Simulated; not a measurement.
**Ca2H3F (built on the sites of a database entry of Ca2H3Br): phonon inputs changed**

Which inputs matter for the phonons of Ca2H3F (built on the sites of a database entry of Ca2H3Br), and which break the run?

Program: an electronic-structure code. Level of theory: DFT RPBE, scalar-relativistic, plane waves, PAW. Results are calculated unless marked as measured.

The structure was built from a prototype and need not be the compound's stable phase.

## 1. The structure

The structure is trigonal, space group P-3m1 (No. 164). The conventional cell has a = 3.785 Å, b = 3.785 Å, c = 5.933 Å, α = 90.00°, β = 90.00°, γ = 120.00°. Ca has 7 H at 2.20 to 2.56 Å and 3 F at 2.72 Å nearest. H has 4 Ca at 2.20 to 2.45 Å and 3 H at 2.45 Å nearest. H has 6 H at 2.45 Å and 6 Ca at 2.56 Å nearest. Nearest to F lie 6 Ca at 2.72 Å. Farther neighbours and most contacts between anions are not listed.

Structure file:

```cif
data_structure
_symmetry_space_group_name_H-M 'P-3m1'
_symmetry_Int_Tables_number 164
_cell_length_a 3.7855
_cell_length_b 3.7855
_cell_length_c 5.9328
_cell_angle_alpha 90.000
_cell_angle_beta 90.000
_cell_angle_gamma 120.000
_cell_volume 73.63
loop_
_atom_site_label
_atom_site_type_symbol
_atom_site_symmetry_multiplicity
_atom_site_Wyckoff_symbol
_atom_site_fract_x
_atom_site_fract_y
_atom_site_fract_z
_atom_site_occupancy
Ca1 Ca 2 d 0.66667 0.33333 0.22589 1
H1 H 2 d 0.66667 0.33333 0.81305 1
H2 H 1 a 0.00000 0.00000 0.00000 1
F1 F 1 b 0.00000 0.00000 0.50000 1
```

## 2. Modes at Γ

The cell comes from relaxations at this level that are not shown. The zone centre comes first: it holds the modes that light can see, as far as symmetry allows. The response to a homogeneous field gives the Born charges and the dielectric tensor, and its change with displacement the Raman tensors.

input.yaml

```yaml
crystal:
  lattice:
    - [3.78546522, 2.8981e-06, 0.0]
    - [-1.8927351198, 3.2783075966, 0.0]
    - [0.0, 0.0, 5.9327754861]
  atoms:
    - { symbol: Ca, position: [0.6666666667, 0.3333333333, 0.2258894908] }
    - { symbol: Ca, position: [0.3333333333, 0.6666666667, 0.7741105092] }
    - { symbol: H, position: [0.6666666667, 0.3333333333, 0.8130531119] }
    - { symbol: H, position: [0.3333333333, 0.6666666667, 0.1869468881] }
    - { symbol: H, position: [0.0, 0.0, 0.0] }
    - { symbol: F, position: [0.0, 0.0, 0.5] }
kpoints:
  mp_grid: { grid: [9, 9, 4] }
hamiltonian:
  xc: rpbe
scf:
  occupations: { method: fixed }
output:
  eigenvalues: true
phonons:
  method: dfpt
  dielectric: true
  rigid_motions: translations
  raman: true
```

Started as:

```console
$ dft run input.yaml --threads 8 --pin off --max-ram 14336MiB --backend cpu --events-out ev --progress --plain --runs-dir out
```

Numbers of over 12 decimals in the logs are rounded to 6 here.

The log of the run:

```text
Engine: dft, aarch64-unknown-linux-gnu
Pseudopotentials: kind: paw
Pseudopotential: Ca, paw, valence charge 10, recommended cutoff 420 eV (normal), Ca.paw
Pseudopotential: H, paw, valence charge 1, recommended cutoff 420 eV (normal), H.paw
Pseudopotential: F, paw, valence charge 7, recommended cutoff 420 eV (normal), F.paw
Functional definition: RPBE
  parameter kappa = 0.804
  parameter beta = 0.066725
  exchange = rpbe_x(kappa = kappa, mu = beta*pi^2/3)
  correlation = pbe_c(beta = beta)
Crystal: 6 atoms, lattice volume = 73.625 Å³
Basis set: ecut = 420 eV, 1459 PW (Γ), exchange–correlation on 54×54×80 points (8 copies of the dense FFT grid, shifted against one another)
Bands: 21, of which v1, the nominal top of the filled ones, is band 15 counted from 1 (14 counted from 0)
Symmetry: 12 space group operations
k-points: 95 of 324 (irreducible under 2 space group operations, time reversal used)
Non-local potential: Ca, projectors of the file, l = 0: 3, l = 1: 2, l = 2: 2
Non-local potential: H, projectors of the file, l = 0: 2, l = 1: 1
Non-local potential: F, projectors of the file, l = 0: 2, l = 1: 2, l = 2: 1
PAW form: soft (Blöchl's): semilocal exchange-correlation on the pseudo side does not see the compensation charge
PAW frozen core: Ca, regenerated for the run's functional, and the local potential with it (the file was generated under x = pbe(κ = 0.804, μ = 0.219515), c = pbe(β = 0.066725))
PAW frozen core: F, regenerated for the run's functional, and the local potential with it (the file was generated under x = pbe(κ = 0.804, μ = 0.219515), c = pbe(β = 0.066725))
PAW one-centre angular grid: Ca, 110 points (default); XC on 64 Gauss nodes
PAW one-centre angular grid: H, 110 points (default); XC on 64 Gauss nodes
PAW one-centre angular grid: F, 110 points (default); XC on 64 Gauss nodes
Initial density: superposition of atomic densities (neutral atoms: chi_scale 0, normalization atom), corrected by the library's trained network
Initial wavefunctions: pseudopotential atomic-orbital guess
Functional: x = rpbe, c = pbe(β = 0.066725)
SCF iter   1: F=—  HF=-4505.511406 eV  |F-HF|=—  |Δ(HF+E_count)|=         —  Δρ=5.52e-3  dr2=2.03e-2  ethr=1.77e-3  ⟨swp⟩=4.1  Hψ=8659  notcnv=0  defer=233
preconditioner: auto → Resta (q_TF=auto, 2.349 Å⁻¹)  ε∞=4.3  [insulator: Δε(μ)=1.808 eV  Ē_g=8.204 eV  n_scr=22 (ndim 8)  ℏωp=15.0 eV  f_vac=0.000  ε∞_Penn≈4.3]
SCF iter   2: F=—  HF=-4505.509383 eV  |F-HF|=—  |Δ(HF+E_count)|=   2.02e-3  Δρ=2.78e-3  dr2=4.70e-3  ethr=6.77e-5  ⟨swp⟩=2.0  Hψ=3495  notcnv=0  defer=375
SCF iter   3: F=—  HF=-4505.509136 eV  |F-HF|=—  |Δ(HF+E_count)|=   2.47e-4  Δρ=1.20e-3  dr2=1.24e-3  ethr=1.57e-5  ⟨swp⟩=2.0  Hψ=2580  notcnv=0  defer=377
SCF iter   4: F=—  HF=-4505.509241 eV  |F-HF|=—  |Δ(HF+E_count)|=   1.06e-4  Δρ=2.67e-4  dr2=4.79e-5  ethr=4.15e-6  ⟨swp⟩=2.0  Hψ=2612  notcnv=0  defer=377
SCF iter   5: F=—  HF=-4505.509287 eV  |F-HF|=—  |Δ(HF+E_count)|=   4.53e-5  Δρ=6.17e-5  dr2=3.37e-6  ethr=1.60e-7  ⟨swp⟩=2.0  Hψ=3062  notcnv=0  defer=320
SCF iter   6: F=—  HF=-4505.509292 eV  |F-HF|=—  |Δ(HF+E_count)|=   4.99e-6  Δρ=1.48e-5  dr2=3.00e-7  ethr=1.12e-8  ⟨swp⟩=2.0  Hψ=3073  notcnv=0  defer=190
SCF iter   7: F=—  HF=-4505.509292 eV  |F-HF|=—  |Δ(HF+E_count)|=   2.62e-8  Δρ=6.70e-6  dr2=3.09e-8  ethr=9.98e-10  ⟨swp⟩=2.0  Hψ=3028  notcnv=0  defer=159
SCF iter   8: F=—  HF=-4505.509292 eV  |F-HF|=—  |Δ(HF+E_count)|=   4.43e-8  Δρ=1.33e-6  dr2=1.51e-9  ethr=1.03e-10  ⟨swp⟩=2.0  Hψ=3007  notcnv=0  defer=159
SCF iter   9: F=-4505.509292 eV  HF=-4505.509292 eV  |F-HF|=6.37e-11  |Δ(HF+E_count)|=   1.40e-9  Δρ=3.12e-7  dr2=5.29e-11  ethr=1.00e-12  ⟨swp⟩=11.3  Hψ=15616  notcnv=0
SCF 1 converged in 9 iterations: F = -4505.509292 eV  dr2 = 5.29e-11
  greatest PAW one-centre occupation: 0.995 electrons in one spin orbital (limit 2), on the Ca atom at site 1 (counted from 0), in its partial waves of l = 0
NSCF: frozen V_eff on 4 k-points
DFPT response loops at Γ: preconditioner auto → Resta (q_TF=auto, 2.349 Å⁻¹)  ε∞=5.9 (no band partly filled); β = 1.00, the filter's whole step (`scf.mixing.beta` (0.50) is not read by the response loops at its default; to damp them type it under 1.00, their step now; it binds the ground state too); Broyden in place of MSR1
── the response to a field inside a basis, on 12×12×8 k-points: an SCF that follows is theirs, and a resumed run solves both again ──
Bands: 16, of which v1, the nominal top of the filled ones, is band 15 counted from 1 (14 counted from 0)
k-points: 312
Initial density: handed on by an earlier stage of this run
Initial wavefunctions: pseudopotential atomic-orbital guess (no wavefunctions were taken with the density)
Eigensolver: Dense (312 Hₖ)
SCF iter   1: F=—  HF=-4505.505184 eV  |F-HF|=—  |Δ(HF+E_count)|=         —  Δρ=3.20e-4  dr2=1.84e-5  ethr=1.00e-1
preconditioner: auto → Resta (q_TF=auto, 2.349 Å⁻¹)  ε∞=5.6  [insulator: Δε(μ)=1.787 eV  Ē_g=6.999 eV  n_scr=22 (ndim 8)  ℏωp=15.0 eV  f_vac=0.000  ε∞_Penn≈5.6]
SCF iter   2: F=—  HF=-4505.505193 eV  |F-HF|=—  |Δ(HF+E_count)|=   8.30e-6  Δρ=1.40e-4  dr2=5.21e-6  ethr=6.13e-8
SCF iter   3: F=—  HF=-4505.505196 eV  |F-HF|=—  |Δ(HF+E_count)|=   3.94e-6  Δρ=6.56e-5  dr2=7.76e-7  ethr=1.74e-8
SCF iter   4: F=—  HF=-4505.505198 eV  |F-HF|=—  |Δ(HF+E_count)|=   1.30e-6  Δρ=6.69e-6  dr2=2.95e-8  ethr=2.59e-9
SCF iter   5: F=—  HF=-4505.505198 eV  |F-HF|=—  |Δ(HF+E_count)|=   3.11e-8  Δρ=8.77e-7  dr2=3.95e-10  ethr=9.85e-11
SCF iter   6: F=-4505.505198 eV  HF=-4505.505198 eV  |F-HF|=2.73e-11  |Δ(HF+E_count)|=  6.66e-10  Δρ=1.77e-7  dr2=1.70e-11  ethr=1.32e-12
SCF 1 converged in 6 iterations: F = -4505.505198 eV  dr2 = 1.70e-11
DFPT response loops at Γ: preconditioner auto → Resta (q_TF=auto, 2.349 Å⁻¹)  ε∞=5.8 (no band partly filled); β = 1.00, the filter's whole step (`scf.mixing.beta` (0.50) is not read by the response loops at its default; to damp them type it under 1.00, their step now; it binds the ground state too); Broyden in place of MSR1
DFPT response loops at Γ: mixed as the last ones told, above
SCF converged after 9 iterations
Free energy (F): -4505.509292 eV
Harris-Foulkes:  -4505.509292 eV  (|F-HF|=6.37e-11)
Internal energy: -4505.509292 eV  (E = F + TS)
E sigma→0 (E₀):  -4505.509292 eV
Fermi energy:    7.114073 eV
--- Per-component energies (eV) ---
  E_band       = -322.895248
  E_kinetic    = 806.133402
  E_local      = -2046.375681  (includes V_loc(G=0)·N_el)
  E_nonlocal   = 201.029346
  E_hartree    = 697.345365
  E_xc         = -385.950618
  E_vxc        = -483.697033  (∫ρ·V_xc dr)
  E_paw        = -1927.167455  (= ΣΔE_a)
  E_vpaw       = -194.674568  (= ΣTr[D̂ρ^β])
  E_aug_tail   = -0.001576  (compensation charges beyond the density's cutoff)
  E_ewald      = -1850.396784
  E_core_change = -0.125292  (= ΣΔE_core)
  E_smearing   = -0.000000  (= −TS)
  E_closure    = 0.000000  (closes the sum)
  Σ components = -4505.509292   (vs F -4505.509292, Δ=0.00e0)
--- Band table (eV; the first three rows and the last of 95) ---
  k-point 0: bands = [... 11 lower, 1.4187, 1.4187, 3.7460, 6.7799, 9.9933, 10.0748, 10.0748, 10.1966, ... 2 higher]
  k-point 1: bands = [... 11 lower, 1.4166, 1.5754, 3.4652, 6.9193, 9.5417, 9.8763, 9.8763, 10.3141, ... 2 higher]
  k-point 2: bands = [... 11 lower, 1.4144, 2.2351, 2.9638, 7.1141, 9.0408, 9.7475, 9.7475, 10.4134, ... 2 higher]
  k-point 94: bands = [... 11 lower, 1.2515, 2.6971, 3.8022, 4.5806, 8.9561, 9.6604, 10.0924, 10.9218, ... 2 higher]
--- Phonons (Γ-DFPT): 8 representative perturbations + reference, on 95 of 324 k-points (Σ response iterations 31) ---
  k mesh reduced under 2 symmetry operations, with k and −k counted as one. Each operation leaves every solved perturbation unchanged. A smaller set is not considered because the run solves the response to a homogeneous field
  ASR residual: 2.239e-4 → 0.000e0 eV/Å²; symmetrization residual: 7.880e-5 eV/Å²
  ASR residual per site (eV/Å²): 1.45e-4 1.45e-4 3.32e-5 3.32e-5 8.48e-6 2.24e-4
  Γ frequencies (cm⁻¹): 0.00 0.00 0.00 93.01 93.01 128.91 138.02 138.02 194.42 581.09 581.09 651.52 727.64 830.37 1123.40 1123.40 1152.88 1152.88
  ε∞ (high-frequency dielectric tensor):
        4.373432    -0.000000     0.000000
       -0.000000     4.373432    -0.000000
       -0.000000    -0.000000     3.500367
  ε⁰ (static dielectric tensor: ions relaxed, cell fixed):
       28.132133     0.000000     0.000000
        0.000000    28.132133    -0.000000
        0.000000    -0.000000    30.239483
  ε⁰ − ε∞ (ionic part):
       23.758701     0.000000     0.000000
        0.000000    23.758701    -0.000000
        0.000000    -0.000000    26.739116
  softest optical mode at Γ: 93.01 cm⁻¹; the repairs (sum rule, projections) moved no ω² at Γ by more than (19.79 cm⁻¹)²
  Born effective charges Z* (e; rows j = field, columns β = displacement):
    site 0:
         2.32435   -0.00000   -0.00000
        -0.00000    2.32435   -0.00000
         0.00000   -0.00000    2.00158
    site 1:
         2.32435   -0.00000   -0.00000
        -0.00000    2.32435   -0.00000
        -0.00000   -0.00000    2.00158
    site 2:
        -1.01916    0.00000   -0.00000
         0.00000   -1.01916    0.00000
        -0.00000    0.00000   -0.79885
    site 3:
        -1.01916    0.00000   -0.00000
         0.00000   -1.01916    0.00000
        -0.00000    0.00000   -0.79885
    site 4:
        -1.25404    0.00000    0.00000
         0.00000   -1.25404    0.00000
        -0.00000    0.00000   -0.69264
    site 5:
        -1.35633    0.00000    0.00000
        -0.00000   -1.35633    0.00000
         0.00000    0.00000   -1.71284
  Z* charge neutrality: 2.068e-3 e pre-enforcement
  solved inside a basis spanned on kpoints, on 12×12×8 k-points transformed towards the longest dipole: ε∞ is read to err by 1.1e-2, Z* by 1.1e-2 e (field_mesh: kpoints solves on kpoints); Z* is corrected for what the basis lacks
  Raman tensors (in the event stream and the table raman_tensors.tsv): an entry may err by 1.1e-2 Å², one of the second-order susceptibility by 2.9e-20 pm/V (basis, points and sum rule); their sum over the sites missed zero by 1.776e-15 Å² ahead of its enforcement
  optical modes at Γ without the LO–TO term, one row a degenerate level:
      ω (cm⁻¹)  modes    IR ((D/Å)²/amu)  static Raman (Å⁴/amu)  depolarisation
         93.01      2            10.5541                 0.0000               —
        128.91      1            14.1126                 0.0000               —
        138.02      2             0.0000                 0.1103           0.750
        194.42      1             0.0000                27.7550           0.705
        581.09      2           131.2102                 0.0000               —
        651.52      1            26.5927                 0.0000               —
        727.64      1             0.0000              1718.0947           0.040
        830.37      1             7.6619                 0.0000               —
       1123.40      2             0.0000                27.8908           0.750
       1152.88      2            42.2231                 0.0000               —
  optical modes at Γ + LO–TO along q̂ = [1.0000, 0.0000, 0.0000]:
      ω (cm⁻¹)  modes    IR ((D/Å)²/amu)  static Raman (Å⁴/amu)  depolarisation
         93.01      1             5.2770                 0.0000               —
        128.91      1            14.1126                 0.0000               —
        138.02      2             0.0000                 0.1103           0.750
        150.69      1             0.8323                 0.0000               —
        194.42      1             0.0000                27.7550           0.705
        581.09      1            65.6051                 0.0000               —
        651.52      1            26.5927                 0.0000               —
        727.64      1             0.0000              1718.0947           0.040
        830.37      1             7.6619                 0.0000               —
        841.14      1            41.8168                 0.0000               —
       1123.40      2             0.0000                27.8908           0.750
       1152.88      1            21.1116                 0.0000               —
       1246.82      1            49.3446                 0.0000               —
  optical modes at Γ + LO–TO along q̂ = [0.0000, 1.0000, 0.0000]:
      ω (cm⁻¹)  modes    IR ((D/Å)²/amu)  static Raman (Å⁴/amu)  depolarisation
         93.01      1             5.2770                 0.0000               —
        128.91      1            14.1126                 0.0000               —
        138.02      2             0.0000                 0.1103           0.750
        150.69      1             0.8323                 0.0000               —
        194.42      1             0.0000                27.7550           0.705
        581.09      1            65.6051                 0.0000               —
        651.52      1            26.5927                 0.0000               —
        727.64      1             0.0000              1718.0947           0.040
        830.37      1             7.6619                 0.0000               —
        841.14      1            41.8168                 0.0000               —
       1123.40      2             0.0000                27.8908           0.750
       1152.88      1            21.1116                 0.0000               —
       1246.82      1            49.3446                 0.0000               —
  optical modes at Γ + LO–TO along q̂ = [0.0000, 0.0000, 1.0000]:
      ω (cm⁻¹)  modes    IR ((D/Å)²/amu)  static Raman (Å⁴/amu)  depolarisation
         93.01      2            10.5541                 0.0000               —
        138.02      2             0.0000                 0.1103           0.750
        194.42      1             0.0000                27.7550           0.705
        288.73      1             4.2729                 0.0000               —
        581.09      2           131.2102                 0.0000               —
        727.64      1             0.0000              1718.0947           0.040
        763.51      1             8.2134                 0.0000               —
        929.83      1            35.8810                 0.0000               —
       1123.40      2             0.0000                27.8908           0.750
       1152.88      2            42.2231                 0.0000               —
```

Run time: 4.7 min. Hardware: 8 threads of Arm Neoverse V2, shared host; peak memory 3 GiB.

This step gave:

```
gap on the k-mesh                                       : 1.728 eV
volume per atom                                         : 12.27 Å³
sum-rule residual before enforcement                    : 2.24e-4 eV/Å²
miss of the charge sum rule                             : 0.002068 e
estimated error of the dielectric tensor                : 0.01125
estimated error of the Born charges                     : 0.01112 e
point group                                             : -3m
highest optical mode at the zone centre (no LO-TO term) : 1153 cm⁻¹
lowest optical zone-centre mode                         : 93.01 cm⁻¹
mean high-frequency dielectric constant                 : 4.082
largest Born charge (third of the trace)                : 2.217 e
mean static dielectric constant                         : 28.83
top of the zone-centre spectrum with the field          : 1247 cm⁻¹
```

Without the LO-TO term. Patterns of degenerate modes are one choice out of their space. Modes at Γ, with each element's share of the kinetic energy:

| mode | frequency (cm⁻¹) | symmetry | Ca % | H % | F % |
| --- | --- | --- | --- | --- | --- |
| 1 | 0.0 | acoustic | 78 | 3 | 19 |
| 2 | 0.0 | acoustic | 78 | 3 | 19 |
| 3 | 0.0 | acoustic | 78 | 3 | 19 |
| 4 | 93.0 | Eu | 19 | 0 | 81 |
| 5 | 93.0 | Eu | 19 | 0 | 81 |
| 6 | 128.9 | A2u | 21 | 3 | 76 |
| 7 | 138.0 | Eg | 99 | 1 | 0 |
| 8 | 138.0 | Eg | 99 | 1 | 0 |
| 9 | 194.4 | A1g | 97 | 3 | 0 |
| 10 | 581.1 | Eu | 2 | 98 | 0 |
| 11 | 581.1 | Eu | 2 | 98 | 0 |
| 12 | 651.5 | A2u | 0 | 95 | 4 |
| 13 | 727.6 | A1g | 3 | 97 | 0 |
| 14 | 830.4 | A2u | 0 | 98 | 1 |
| 15 | 1123.4 | Eg | 1 | 99 | 0 |
| 16 | 1123.4 | Eg | 1 | 99 | 0 |
| 17 | 1152.9 | Eu | 1 | 99 | 0 |
| 18 | 1152.9 | Eu | 1 | 99 | 0 |

Displacements in mode 5 (93.0 cm⁻¹), the largest set to 1:
```
Ca1  0.00 -0.24  0.00
Ca2  0.00 -0.24  0.00
H3   0.00 -0.06  0.00
H4   0.00 -0.06  0.00
H5   0.00  0.00  0.00
F6  -0.01  1.00  0.00
```

Displacements in mode 18 (1152.9 cm⁻¹), the largest set to 1:
```
Ca1  0.00 -0.02  0.00
Ca2  0.00 -0.02  0.00
H3   0.00  1.00  0.00
H4   0.00  1.00  0.00
H5   0.00 -0.52  0.00
F6   0.00 -0.01  0.00
```

Before it was imposed, the acoustic sum rule was missed by 2.2e-4 eV/Å² and the charge sum rule by 0.0021 e. Small misses are needed for a sound result but don't prove that mesh and cutoff are converged. The lowest optical mode is real, 93.0 cm⁻¹.

[end of part 1 of 3]

[Logs are printed without paths, hosts, clocks, repeated set-up lines and the standing remarks that a program may print on its own settings, such as how far it seeks lower states.]

[Hosts, paths, dates, database ids (printed as entryN), source tags and the programs' standing remarks are cut or masked in the printed files.]
